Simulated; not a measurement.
# Rb3Sb (model cell, started as anti-ReO3 type): following an unstable mode, part 2 of 2

Which phase does Rb3Sb (model cell, started as anti-ReO3 type) fall into along its unstable mode, and how much energy does it gain?

DFT PBEsol, scalar-relativistic, plane waves, PAW; PAW set soft_1.

So far, highest frequency on the path or at a solved wavevector (cm⁻¹): step 2 (phonons on a q mesh) 104. Also lowest frequency on the path (cm⁻¹): step 2 -12.0.

The structure was built from a prototype and need not be the compound's stable phase.

**5. Energy along the mode, all amplitudes (two of the runs are shown above)**

An imaginary frequency means negative curvature, so the energy should fall and then rise again as anharmonic terms take over.

This step gave:

| Quantity | Value |
| --- | --- |
| depth at the lowest point sampled | 1.259 meV/atom |
| largest atomic shift at that point | 0.45 Å |

Table of energy from the parent by largest atomic shift:

| largest atomic shift (Å) | energy from the parent (meV/atom) |
| --- | --- |
| 0.000 | 0 |
| 0.040 | -0.017 |
| 0.080 | -0.068 |
| 0.140 | -0.202 |
| 0.220 | -0.467 |
| 0.320 | -0.864 |
| 0.450 | -1.26 |
| 0.600 | -1.01 |

Displacement at unit largest shift by atom:

| atom | x (Å) | y (Å) | z (Å) | size |
| --- | --- | --- | --- | --- |
| Sb1 | 0.00 | 0.00 | 0.00 | 0.00 |
| Sb2 | 0.00 | 0.00 | 0.00 | 0.00 |
| Rb3 | 0.00 | 0.00 | 0.00 | 0.00 |
| Rb4 | 0.00 | 0.00 | 0.00 | 0.00 |
| Rb5 | 0.00 | 0.00 | 1.00 | 1.00 |
| Rb6 | 0.00 | 0.00 | -1.00 | 1.00 |
| Rb7 | 0.00 | -1.00 | 0.00 | 1.00 |
| Rb8 | 0.00 | 1.00 | 0.00 | 1.00 |

The lowest of the steps tried is at 0.45 Å, 1.26 meV/atom below the parent; the bottom of the well need not coincide with a step.

**6. Relaxation from the frozen mode**

Starting from the lowest point found, all atoms and the cell are let go, so that strain and other modes of the same symmetry can join in.

input.yaml

```yaml
crystal:
  lattice:
    - [-7.1098510963, 0.0, 0.0]
    - [0.0, -7.1098510963, -7.1098510963]
    - [0.0, -7.1098510963, 7.1098510963]
  atoms:
    - { symbol: Sb, position: [0.0, 0.5, 0.5] }
    - { symbol: Sb, position: [0.0, 0.0, 0.0] }
    - { symbol: Rb, position: [0.5, 0.5, 0.5] }
    - { symbol: Rb, position: [0.5, 0.0, 0.0] }
    - { symbol: Rb, position: [0.0, 0.2183537676, 0.2816462324] }
    - { symbol: Rb, position: [0.0, 0.7816462324, 0.7183537676] }
    - { symbol: Rb, position: [0.0, 0.2816462324, 0.7816462324] }
    - { symbol: Rb, position: [0.0, 0.7183537676, 0.2183537676] }
kpoints:
  mp_grid: { grid: [6, 4, 4] }
hamiltonian:
  xc: pbesol
  pseudopotentials: { kind: paw, paw: { folder: soft_1 }, xc_functional: pbe }
scf:
  occupations: { method: methfessel_paxton, width: 0.2 }
output:
  forces: true
  stress: true
  eigenvalues: true
relax:
  adjacent_minimum: "off"
  f_tol: 0.002
  max_steps: 120
  cell: { stress_tol: 0.03 }
```

On the command line:

```console
$ dft run input.yaml --threads 4 --pin off --max-ram 10240MiB --backend cpu --events-out ev --progress --plain --runs-dir out
```

Numbers of over 12 decimals in the logs are rounded to 6 here.

The program printed:

```text
[...]
Crystal: 8 atoms, lattice volume = 718.806 Å³
Basis set: ecut = 420 eV, 14075 PW (Γ), exchange–correlation on 96×144×144 points (8 copies of the dense FFT grid, shifted against one another)
Bands: 51, of which v1, the nominal top of the filled ones, is band 42 counted from 1 (41 counted from 0)
Symmetry: 16 space group operations
[...]
k-points: 24 of 96
[...]
SCF iter   1: F=—  HF=-32121.914189 eV  |F-HF|=—  |Δ(HF+E_count)|=         —  Δρ=1.90e-2  dr2=4.74e0  ethr=3.10e-3  ⟨swp⟩=9.9  Hψ=5774  notcnv=0
[...]
SCF iter   8: F=-32119.945899 eV  HF=-32119.945899 eV  |F-HF|=6.54e-8  |Δ(HF+E_count)|=   2.16e-7  S|Δr|=    0.00e0  Δρ=1.81e-6  dr2=5.75e-8  ethr=1.19e-10  ⟨swp⟩=15.5  Hψ=7744  notcnv=0
SCF 1 converged in 8 iterations: F = -32119.945899 eV  dr2 = 5.75e-8
[...]
relax step   1: F+E_penalty+E_count = -32119.94589944 eV  Δ(F+E_penalty+E_count) = +0.000e0 eV  max|allowed force component| = 2.999e-3 eV/Å  Δτ_max = 0.0000 Å  P = -0.107 GPa  Ω = 718.806 Å³  (8 SCF iters, dr2 threshold 1.00e-7 eV, accepted)
Crystal: 8 atoms, lattice volume = 714.401 Å³
Basis set: ecut = 420 eV, 13971 PW (Γ), exchange–correlation on 96×144×144 points (8 copies of the dense FFT grid, shifted against one another)
[...]
SCF iter   5: F=-32119.949380 eV  HF=-32119.949380 eV  |F-HF|=3.31e-10  |Δ(HF+E_count)|=   5.52e-8  S|Δr|=    0.00e0  Δρ=1.10e-6  dr2=9.27e-9  ethr=6.16e-11  ⟨swp⟩=9.1  Hψ=6497  notcnv=0
SCF 2 converged in 5 iterations: F = -32119.949380 eV  dr2 = 9.27e-9
relax step   2: F+E_penalty+E_count = -32119.94938030 eV  Δ(F+E_penalty+E_count) = -3.481e-3 eV  max|allowed force component| = 6.062e-3 eV/Å  Δτ_max = 0.0133 Å  P = -0.079 GPa  Ω = 714.401 Å³  energy of the carried Pulay correction = +3.904e-5 eV  (5 SCF iters, dr2 threshold 5.18e-8 eV, accepted)
Crystal: 8 atoms, lattice volume = 690.705 Å³
Basis set: ecut = 420 eV, 13467 PW (Γ), exchange–correlation on 96×144×144 points (8 copies of the dense FFT grid, shifted against one another)
[...]
SCF iter   7: F=-32119.963846 eV  HF=-32119.963846 eV  |F-HF|=7.28e-10  |Δ(HF+E_count)|=   2.08e-9  S|Δr|=    0.00e0  Δρ=5.37e-7  dr2=2.96e-9  ethr=3.48e-11  ⟨swp⟩=12.2  Hψ=6684  notcnv=0
SCF 3 converged in 7 iterations: F = -32119.963846 eV  dr2 = 2.96e-9
relax step   3: F+E_penalty+E_count = -32119.96384566 eV  Δ(F+E_penalty+E_count) = -1.447e-2 eV  max|allowed force component| = 1.767e-2 eV/Å  Δτ_max = 0.1782 Å  P = +0.023 GPa  Ω = 690.705 Å³  energy of the carried Pulay correction = +2.532e-4 eV  (7 SCF iters, dr2 threshold 2.92e-8 eV, accepted)
[...]
relax step   4: F+E_penalty+E_count = -32119.97279603 eV  Δ(F+E_penalty+E_count) = -8.950e-3 eV  max|allowed force component| = 4.222e-3 eV/Å  Δτ_max = 0.1983 Å  P = +0.003 GPa  Ω = 676.627 Å³  energy of the carried Pulay correction = +3.840e-4 eV  (7 SCF iters, dr2 threshold 1.95e-8 eV, accepted)
[...]
relax step   5: F+E_penalty+E_count = -32119.97290486 eV  Δ(F+E_penalty+E_count) = -1.088e-4 eV  max|allowed force component| = 8.540e-3 eV/Å  Δτ_max = 0.0966 Å  P = -0.012 GPa  Ω = 669.198 Å³  energy of the carried Pulay correction = +4.540e-4 eV  (7 SCF iters, dr2 threshold 1.11e-9 eV, accepted)
[...]
relax step   6: F+E_penalty+E_count = -32119.97338070 eV  Δ(F+E_penalty+E_count) = -4.758e-4 eV  max|allowed force component| = 1.661e-3 eV/Å  Δτ_max = 0.0270 Å  P = +0.002 GPa  Ω = 670.310 Å³  energy of the carried Pulay correction = +4.435e-4 eV  (6 SCF iters, dr2 threshold 4.56e-9 eV, accepted)
[...]
relax step   7: F+E_penalty+E_count = -32119.97343737 eV  Δ(F+E_penalty+E_count) = -5.667e-5 eV  max|allowed force component| = 1.383e-4 eV/Å  Δτ_max = 0.0152 Å  P = +0.001 GPa  Ω = 671.863 Å³  energy of the carried Pulay correction = +4.288e-4 eV  (7 SCF iters, accepted)
[...]
relax step   8: F+E_penalty+E_count = -32119.97343623 eV  Δ(F+E_penalty+E_count) = +1.137e-6 eV  max|allowed force component| = 2.375e-7 eV/Å  Δτ_max = 0.0028 Å  P = +0.000 GPa  Ω = 672.206 Å³  energy of the carried Pulay correction = +4.255e-4 eV  (7 SCF iters, accepted)
[...]
SCF iter   5: F=-32119.973048 eV  HF=-32119.973048 eV  |F-HF|=7.28e-12  |Δ(HF+E_count)|=  3.27e-11  S|Δr|=    0.00e0  Δρ=3.22e-8  dr2=5.05e-12  ethr=1.00e-12  ⟨swp⟩=8.5  Hψ=6499  notcnv=0
SCF 9 converged in 5 iterations: F = -32119.973048 eV  dr2 = 5.05e-12
relax step   9: F+E_penalty+E_count = -32119.97304768 eV  Δ(F+E_penalty+E_count) = +3.886e-4 eV  max|allowed force component| = 7.381e-6 eV/Å  Δτ_max = 0.0000 Å  P = -0.000 GPa  Ω = 672.206 Å³  stress off target by 2.46e-4 GPa  SCF on the basis re-selected at this cell (its energy is not comparable with the rows above)  (5 SCF iters)
basis re-selected at this cell: Δ(F+E_penalty+E_count) = +3.886e-4 eV, ΔP = -0.000 GPa vs the last step (what re-selecting the basis moved, of the pressure what is left beyond the Pulay correction that the steps carried, after the strain that the cell walked since its last selection, with what the two solves' SCF thresholds leave and, on support functions, any second-order correction that the steps lacked; it is no m [...]
SCF converged after 5 iterations
[...]
Free energy (F): -32119.973048 eV
[...]
Internal energy: -32119.995475 eV  (E = F + TS)
E sigma→0 (E₀):  -32119.978654 eV
Entropy (-TS):   0.022427 eV (2.803 meV/atom)
Fermi energy:    1.692635 eV
[...]
--- Stress (GPa, compression-positive) ---
       -0.000065      -0.000000      -0.000000
       -0.000000      -0.000246      -0.000000
       -0.000000      -0.000000      -0.000246
  P = ⅓ Tr σ = -0.0002 GPa (-0.002 kbar)
--- Band table (eV; the first three rows and the last of 24) ---
  k-point 0: bands = [... 38 lower, 1.3511, 1.5355, 1.5748, 1.5748, 1.6097, 2.6000, 3.5446, 3.5446, ... 5 higher]
  k-point 1: bands = [... 38 lower, 1.1938, 1.4212, 1.5459, 1.5984, 1.8123, 2.6057, 3.1951, 3.5347, ... 5 higher]
  k-point 2: bands = [... 38 lower, 1.1559, 1.1559, 1.5717, 1.5717, 2.2259, 2.2259, 3.4249, 3.4249, ... 5 higher]
  k-point 23: bands = [... 38 lower, 0.7415, 0.7415, 1.5241, 1.5241, 2.6859, 2.6859, 3.4279, 3.4279, ... 5 higher]
--- Relaxed structure (8 steps of the walk, 8 accepted, 1 SCFs on fresh bases) ---
  F+E_penalty+E_count = -32119.97304768 eV   max|allowed force component| = 7.381e-6 eV/Å   (the final SCF, on the basis selected at the relaxed cell)
  cell:  # Å, volume = 672.2063 Å³
    - [-7.100683, 0, 0]
    - [0, -6.879965, -6.879965]
    - [0, -6.879965, 6.879965]
  atoms:
    - { symbol: Sb, position: [0, 0.5, 0.5] }
    - { symbol: Sb, position: [0, 1.4105597936797846e-19, -1.334313318345742e-19] }
    - { symbol: Rb, position: [0.5, 0.5, 0.5] }
    - { symbol: Rb, position: [0.5, 1.4105597936797843e-19, -1.3343133183457422e-19] }
    - { symbol: Rb, position: [0, 0.187311, 0.312689] }
    - { symbol: Rb, position: [0, 0.812689, 0.687311] }
    - { symbol: Rb, position: [0, 0.312689, 0.812689] }
    - { symbol: Rb, position: [0, 0.687311, 0.187311] }
```

It took 2.2 min on 4 threads of Arm Neoverse V1, shared host; peak memory 1.5 GiB; 8.5 min of CPU time.

The steps of the relaxation:

| step | energy less that of the first step (eV) | largest force component (eV/Å) | pressure (GPa) | volume (Å³) |
| --- | --- | --- | --- | --- |
| 1 | 0.0000 | 0.0030 | -0.11 | 718.81 |
| 2 | -0.0035 | 0.0061 | -0.08 | 714.40 |
| 3 | -0.0179 | 0.0177 | 0.02 | 690.70 |
| 4 | -0.0269 | 0.0042 | 0.00 | 676.63 |
| 5 | -0.0270 | 0.0085 | -0.01 | 669.20 |
| 6 | -0.0275 | 0.0017 | 0.00 | 670.31 |
| 7 | -0.0275 | 0.0001 | 0.00 | 671.86 |
| 8 | -0.0275 | 0.0000 | 0.00 | 672.21 |
| 9* | -0.0271 | 0.0000 | 0.00 | 672.21 |

Relaxation steps marked * repeat the geometry before them on a plane-wave basis chosen anew for their cell, so energy and pressure can jump there.

Forces are held to the 16 operations that the run works with; a distortion that breaks them can't arise in this run.

| cell as run | before | after | change |
| --- | --- | --- | --- |
| a (Å) | 7.110 | 7.101 | -0.1 % |
| b (Å) | 10.055 | 9.730 | -3.2 % |
| c (Å) | 10.055 | 9.730 | -3.2 % |
| volume (Å³/atom) | 89.85 | 84.03 | -6.5 % |

The atoms that moved most (Å, as changes of fractional coordinates times the final cell):

| atom | dx | dy | dz | length |
| --- | --- | --- | --- | --- |
| Rb7 | 0.000 | -0.427 | 0.000 | 0.427 |
| Rb5 | 0.000 | 0.000 | 0.427 | 0.427 |
| Rb6 | 0.000 | 0.000 | -0.427 | 0.427 |
| Rb8 | 0.000 | 0.427 | 0.000 | 0.427 |

This step gave:

```yaml
pressure: -1.86e-4 GPa
volume_per_atom: 84.03 Å³
```

The distorted start has space group P4/mbm; the relaxation ends in P4/mbm.

**7. The new phase in its own primitive cell**

The relaxed structure is symmetrised, reduced to its primitive cell and relaxed tightly, as its phonons need.

input.yaml, the sections that differ from step 6:

```yaml
crystal:
  lattice:
    - [9.7297396739, 0.0, 0.0]
    - [0.0, 9.7297396739, 0.0]
    - [0.0, 0.0, 7.1006828519]
  atoms:
    - { symbol: Sb, position: [0.5, 0.5, 0.0] }
    - { symbol: Sb, position: [0.0, 0.0, 0.0] }
    - { symbol: Rb, position: [0.5, 0.5, 0.5] }
    - { symbol: Rb, position: [0.0, 0.0, 0.5] }
    - { symbol: Rb, position: [0.1873110354, 0.3126889646, 0.0] }
    - { symbol: Rb, position: [0.8126889646, 0.6873110354, 0.0] }
    - { symbol: Rb, position: [0.3126889646, 0.8126889646, 0.0] }
    - { symbol: Rb, position: [0.6873110354, 0.1873110354, 0.0] }
kpoints:
  mp_grid: { grid: [4, 4, 6] }
relax:
  adjacent_minimum: "off"
  f_tol: 0.001
  max_steps: 60
  cell: { stress_tol: 0.01 }
# hamiltonian, scf, output: as in step 6
```

The program printed:

```text
[...]
Crystal: 8 atoms, lattice volume = 672.206 Å³
Basis set: ecut = 420 eV, 13099 PW (Γ), exchange–correlation on 144×144×96 points (8 copies of the dense FFT grid, shifted against one another)
Bands: 51, of which v1, the nominal top of the filled ones, is band 42 counted from 1 (41 counted from 0)
Symmetry: 16 space group operations
[...]
k-points: 24 of 96
[...]
- [0.0, 0.0, 7.1006828519]
  atoms:
    - { symbol: Sb, position: [0.500000, 0.500000, 0.0] }
    - { symbol: Sb, position: [0.0, 0.0, 0.0] }
    - { symbol: Rb, position: [0.500000, 0.500000, 0.500000] }
    - { symbol: Rb, position: [0.0, 0.0, 0.500000] }
    - { symbol: Rb, position: [0.187311, 0.312689, 0.0] }
    - { symbol: Rb, position: [0.812689, 0.6873110354, 0.0] }
    - { symbol: Rb, position: [0.312689, 0.812689, 0.0] }
    - { symbol: Rb, position: [0.6873110354, 0.187311, 0.0] }
[key lines of the parts left out:]
SCF converged after 6 iterations
Free energy (F): -32119.973048 eV
Fermi energy:    1.692635 eV
P = ⅓ Tr σ = -0.0002 GPa (-0.002 kbar)
```

Elapsed: 33 s, on 4 threads; peak memory 1.4 GiB; 2.1 min of CPU time.

Little changed from the start: no atom moved by 0.005 Å and no cell edge by 0.1 %.

The largest force component left is 0.0051 meV/Å and the pressure is 0.000 GPa, within the tolerances set. The cell now holds 84.03 Å³/atom.

**8. The phases reached**

The phases reached along the modes that were followed are set side by side.

Energies are those of the first relaxation, on the mesh of the frozen mode; space group, volume and gap are those of the last relaxation. Phases, by row:

| mode frozen in | space group | energy from parent (meV/atom) | volume (Å³/atom) | gap on mesh (eV) | lowest zone-centre optical mode (cm⁻¹) | largest shift (Å) |
| --- | --- | --- | --- | --- | --- | --- |
| parent | Pm-3m | 0 | 89.85 | 0 | – | – |
| q = (-0.5, -0.5, -0.5), 12i cm⁻¹ | I4/mcm | -4.87 | 83.94 | 0 | -12.3 | 0.867 |
| q = (-0.5, -0.5, -0.5), 12i cm⁻¹ | R-3c | -29.95 | 66.87 | 0 | 1.4 | 1.335 |
| q = (-0.5, -0.5, -0.5), 12i cm⁻¹ | Imma | -11.76 | 76.87 | 0 | – | 1.311 |
| q = (0, -0.5, -0.5), 12i cm⁻¹ | P4/mbm | -4.64 | 84.03 | 0 | – | 0.863 |

**9. Outcome**

```yaml
unstable_mode_of_the_parent: q = (0, -0.5, -0.5), 12i cm⁻¹
depth_at_the_lowest_point_sampled: 1.26 meV/atom
largest_atomic_shift_at_that_point: 0.45 Å
space_group_reached_within_0p01_a: P4/mbm
energy_gained_over_the_parent_first_relaxation_on_the_mesh_of_the_frozen_mode: 4.64 meV/atom
volume_per_atom_phase_reached: 84.0 Å³
```

**Reading.** Along this mode the structure falls into P4/mbm, 4.64 meV/atom below the parent. At the parent's cell the well is 1.259 meV/atom deep on the steps tried, with its lowest point at a shift of 0.45 Å. Relaxing atoms and cell changes the gain by +3.38 meV/atom against the lowest step (energies at zero smearing). Most of the total comes from this relaxation. The modes of the phase reached were not computed on this path. Of the 4 patterns followed to their end from this parent, this one ends 25.3 meV/atom above the lowest, R-3c. Another end point lies within 1 meV/atom; how such a difference moves with mesh and cutoff was not tested. Each path keeps the symmetry of its pattern, so a lower phase may lie along a pattern not tried. With no gap, or one that is small against the smearing, the frequencies hang on the k mesh and the smearing, most of all near Kohn anomalies. Spin-orbit coupling is left out, which can matter for the heavy elements here. The PAW files were made for PBE and serve the other functionals too. A phonon run warned that its eigensolver left some bands unconverged in a pass. The starting cell was built on a prototype and not taken from a measurement, so the phase need not exist.

[Logs are printed without paths, hosts, clocks, repeated set-up lines and the standing remarks that a program may print on its own settings, such as how far it seeks lower states.]

[Hosts, paths, dates, database ids (printed as entryN), source tags and the programs' standing remarks are cut or masked in the printed files.]
